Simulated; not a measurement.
# Isotope shifts of the hydrogen stretch mode at the Mg–H complex in GaP

Magnesium on a gallium site makes GaP p-type, and hydrogen that binds beside it removes the acceptor's action. An infrared line far above the lattice spectrum betrays such hydrogen, and replacing the hydrogen by deuterium tests the assignment, provided one knows where the line should go. The same question can be put for a positive muon, which behaves chemically as a very light hydrogen isotope. Three simple mass rules are tried here on the neutral complex in zinc-blende GaP.

| quantity | symbol | value | unit | origin |
| --- | --- | --- | --- | --- |
| local mode | $\tilde\nu_1$ | 2332 | cm⁻¹ | computed [1] |
| highest mode of the host | $\tilde\nu_{\max}$ | 379.1 | cm⁻¹ | computed [1] |
| share of the squared mass-weighted amplitude on the H atom (recorded to two figures) | $p$ | 0.97 | – | computed [1] |
| its mass in the calculation | $m_1$ | 1.0080 | u | tabulated atomic mass |
| mass of the new isotope | $m_2$ | 2.0141 | u | tabulated isotope mass |
| mass of its nearest neighbour, P | $M$ | 30.97 | u | tabulated atomic mass |
| distance to that neighbour | $d$ | 1.417 | Å | computed [1] |
| a further mass (positive muon) | $m_3$ | 0.1134 | u | tabulated mass |

[1] Computed: unnamed code, plane-wave PAW DFT, PBE; finite-displacement force constants among the atoms nearest to a defect, the others at rest.

Constants: 0.12398 meV per cm⁻¹.

## Student's solution (contains a mistake)

The mode absorbs at the wavelength

$$\lambda=\frac{10^4}{2332}\ \text{µm}=4.29\ \text{µm}.$$

Hydrogen carries the share $p$ of the mode, so for deuterium

$$\tilde\nu_2^{(p)}=\tilde\nu_1\left(\frac{m_1}{m_2}\right)^{p/2}=2332\left(\frac{1.0080}{2.0141}\right)^{0.97/2}=1667\ \text{cm}^{-1}.$$

The zero-point energy of the mode changes by

$$\Delta E_0=(1667-2332)\times0.12398\ \text{meV}=-82.4\ \text{meV}.$$

## Tutor: the ground level lies half a quantum up

The wavelength and the wavenumber are right; the last line is not. A harmonic oscillator has its lowest level at $E_0=\tfrac12hc\tilde\nu$ above the potential minimum. The student has calculated the change of a whole quantum, which is the shift of the absorption line in energy units. The correct change is

$$\Delta E_0=\tfrac12hc\left(\tilde\nu_2^{(p)}-\tilde\nu_1\right)=\tfrac12(1667-2332)\times0.12398\ \text{meV}=-41.2\ \text{meV}.$$

A limiting case would have exposed the slip. If the wavenumber fell to zero, the student's formula would lower the ground level by a full quantum $hc\tilde\nu_1$. It started only half a quantum above the minimum, so it would end below the bottom of the well.

The corrected value belongs to this one mode. The hydrogen's bending modes also shift, and a comparison of binding energies between isotopes would need them.

## One set of force constants, several masses

In the Born–Oppenheimer approximation the force constants $\Phi_{ij}$ come from the electrons and the nuclear charges, and don't depend on the isotope. In the harmonic approximation the modes follow from

$$\sum_j D_{ij}e_j=\omega^2e_i,\qquad D_{ij}=\frac{\Phi_{ij}}{\sqrt{m_im_j}},\qquad \sum_i e_i^2=1.$$

Let $m$ be the mass of the hydrogen isotope and $p$ the sum of $e_i^2$ over its three coordinates. To first order in a change of $m$, the eigenvector may be held fixed. Each hydrogen index in $D$ brings a factor $m^{-1/2}$, and the eigenvalue equation then gives

$$\frac{d\omega^2}{d\ln m}=-p\,\omega^2,\qquad \frac{d\ln\tilde\nu}{d\ln m}=-\frac p2.$$

The student's rule integrates this with $p$ held constant, which is a further approximation when the mass doubles.

A rigid cage means $p=1$, hence $\tilde\nu\propto m^{-1/2}$.

The diatomic rule lets the phosphorus neighbour, of mass $M$, recoil freely:

$$\tilde\nu\propto\mu^{-1/2},\qquad \mu=\frac{mM}{m+M}.$$

With the centre of mass at rest the displacements are inversely proportional to the masses, so the light atom's share is

$$p_d=\frac{M}{m+M}=\frac{d\ln\mu}{d\ln m}.$$

The diatomic rule therefore obeys the same differential law, but lets the share change with the mass.

Free recoil is a good approximation here because the hydrogen is at bonding distance from phosphorus and the mode is a stretch. The lattice's pull on the phosphorus, relative to its inertial term $M\omega^2$, is of order $(\tilde\nu_{\max}/\tilde\nu_1)^2$, roughly 3 %, and it acts on an atom that itself carries only about 3 % of the mode.

## Deuterium and the muon

The rigid cage gives for deuterium

$$\tilde\nu_2^{(0)}=2332\sqrt{\frac{1.0080}{2.0141}}=1650\ \text{cm}^{-1}.$$

With recoil,

$$\tilde\nu_2^{(1)}=2332\sqrt{\frac{1.0080\,(2.0141+30.97)}{2.0141\,(1.0080+30.97)}}=2332\sqrt{\frac{33.25}{64.41}}=1676\ \text{cm}^{-1}.$$

The share implied for ordinary hydrogen,

$$p_d=\frac{30.97}{1.0080+30.97}=0.968,$$

agrees with the computed $p$ to the two figures recorded.

For the muon the diatomic rule gives

$$\tilde\nu_3^{(1)}=2332\sqrt{\frac{1.0080\,(0.1134+30.97)}{0.1134\,(1.0080+30.97)}}=2332\sqrt{\frac{31.33}{3.626}}=6855\ \text{cm}^{-1},$$

and the share rule

$$\tilde\nu_3^{(p)}=2332\left(\frac{1.0080}{0.1134}\right)^{0.97/2}=6729\ \text{cm}^{-1}.$$

## Recoil and the changing share

The reference is the dynamical matrix built from the PBE force constants and diagonalised with the new mass. It tests the mass rules, not PBE or the harmonic approximation.

| quantity | this estimate | held against | unit | estimate less reference |
| --- | --- | --- | --- | --- |
| rigid cage against the dynamical matrix with the new mass | 1650 | 1675 (a) | cm⁻¹ | −25 (−1.5 %) |
| diatomic against the dynamical matrix with the new mass | 1676 | 1675 (a) | cm⁻¹ | +1.0 (+0.1 %) |
| share rule against the dynamical matrix with the new mass | 1667 | 1675 (a) | cm⁻¹ | −8.0 (−0.5 %) |
| diatomic, further mass | 6855 | 6858 (a) | cm⁻¹ | −3.0 (−0.0 %) |
| share rule, further mass | 6729 | 6858 (a) | cm⁻¹ | −130 (−1.9 %) |

(a) Full calculation, as in [1].

The diatomic rule agrees with the matrix to within 0.1 % for both isotopes. The rigid cage puts deuterium 25 cm⁻¹ too low, and allowing the phosphorus to recoil raises the estimate by 26 cm⁻¹, so the missing recoil explains the error.

The share rule is low for both the heavier and the lighter isotope. As the derivation shows, $p$ falls with increasing mass, so $\ln\tilde\nu$ plotted against $\ln m$ is a convex curve. The share rule follows its tangent at ordinary hydrogen, which lies below the curve on both sides. The full calculation shows that the rounding of $p$ matters little here: the changing share accounts for nearly all of the miss for both isotopes.

For this complex the diatomic rule is thus the one to use. The muon value remains a harmonic one: anharmonicity lowers stretch fundamentals, most for the lightest mass, so an actual muon transition should lie well below it.

## The limiting input

For predicting a measured deuterium line, the limiting input is the computed $\tilde\nu_1$. All three rules are proportional to it. PBE commonly makes stretches of bonds to hydrogen a few per cent too soft, while neglecting anharmonicity errs by a similar amount the other way. The two partly cancel, but an error of 3 % left in $\tilde\nu_1$ would move the deuterium line by about 50 cm⁻¹, more than the spread among the rules. If the hydrogen line has been measured, its position should replace $\tilde\nu_1$; the main remaining error is then the difference in anharmonicity between the isotopes.

Measured cost of this study's runs, whether or not they are used above (PBE, cutoff 420 eV), all on 4 threads of Arm Neoverse V2, shared host:

| run | formula | atoms | k-mesh | wall time |
| --- | --- | --- | --- | --- |
| cell relaxation | GaP | 2 | 9×9×9 | 2.1 s |
| DFPT phonons | GaP | 2 | 8×8×8 | 13 s |
| SCF | GaP | 2 | 9×9×9 | 0.51 s |
| SCF | GaP | 64 | 1×1×1 | 8.6 s |
| relaxation of atoms | MgGa31P32H | 65 | 1×1×1 | 79 s |
| phonons of some atoms, from a saved state | MgGa31P32H | 65 | 1×1×1 | 9.4 min |

Each time is that of one step. Some steps read the files of earlier runs, which need not all be listed here.
